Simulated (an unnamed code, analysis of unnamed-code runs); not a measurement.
## Li2O (Fm-3m):V_O (F centre) (+1): vertical and relaxed excitation energies

The cell holds 107 atoms: 72 Li and 35 O. Its edges and angles: a = 9.813 Å, b = 9.813 Å, c = 13.084 Å, α = 60.0°, β = 60.0°, γ = 60.0°. It derives from Li2O (space group Fm-3m). Nearest the centre at fractional (0.667, 0.333, 0.500): Li40 at 2.26 Å, Li92 at 2.26 Å, Li80 at 2.28 Å, Li76 at 2.28 Å, Li56 at 2.29 Å, Li52 at 2.29 Å, Li89 at 2.31 Å, Li43 at 2.31 Å. The cell carries charge +1.

- method: plane-wave PAW DFT, PBE; Delta-SCF with one electron moved between two levels, relaxation of all atoms (and 4 further levels or steps)
- program: the unnamed code and analysis of the unnamed code runs 0.2.0
- settings of one run: cutoff 420 eV, 1×1×1 k-mesh, smearing width 0.01 eV, transition between two localised levels, KS gap 3.6187 eV, participation (13.4127, 29.3564), cell from the host's, relaxed in a run of its own
- cost: 19 runs, 4.7 min in all on 4 threads of Intel Xeon Platinum 8488C (Sapphire Rapids), shared host (the runs of this entry)
- notes: The cell carries charge +1 in a uniform background. The run is spin-polarised, with a total moment of 1.00 μB a cell (absolute 1.08). One k-point samples the zone, so gaps and level spacings can miss the band edges. The program’s warnings: band table not solved further and moment headroom below auto. One parabola misses the points of the upper curve by much, through anharmonicity or a point on another state, so phonon energy and S are rough. In this cell S is near 8.4, so a zero-phonon line would hold about e^(−S) = 2.3e-4 of the band: a broad band without a visible line. The transition’s oscillator strength, for one electron, is 0.20. Dipoles at one k-point of a small cell are rough, and the lifetime can be off by several times. Keep in mind: sampling at the zone centre alone can move energies of charged and open-shell states by tenths of an eV or more in cells of this size; PBE makes the gap too small and tends to spread out bound carriers.
- zero-phonon energy (PBE): 3.22 eV
- vertical absorption: 3.58 eV
- vertical emission: 2.81 eV
- Stokes shift: 0.77 eV
- ΔQ: 1.19 amu½ Å
- Huang–Rhys factor on the line (ground state): 8.4
- phonon energy of the effective mode: 49 meV
- radiative lifetime: 7.3 ns

V_O at charge +1 has its zero-phonon energy at 3.22 eV under PBE, absorbs at 3.58 eV and emits at 2.81 eV. From the lower to the upper state's minimum the largest moves are 0.10 to 0.13 Å, by 6 Li atoms, 2.2 Å from the defect's centre.

[Hosts, paths, dates, database ids (printed as entryN), source tags and the programs' standing remarks are cut or masked in the printed files.]
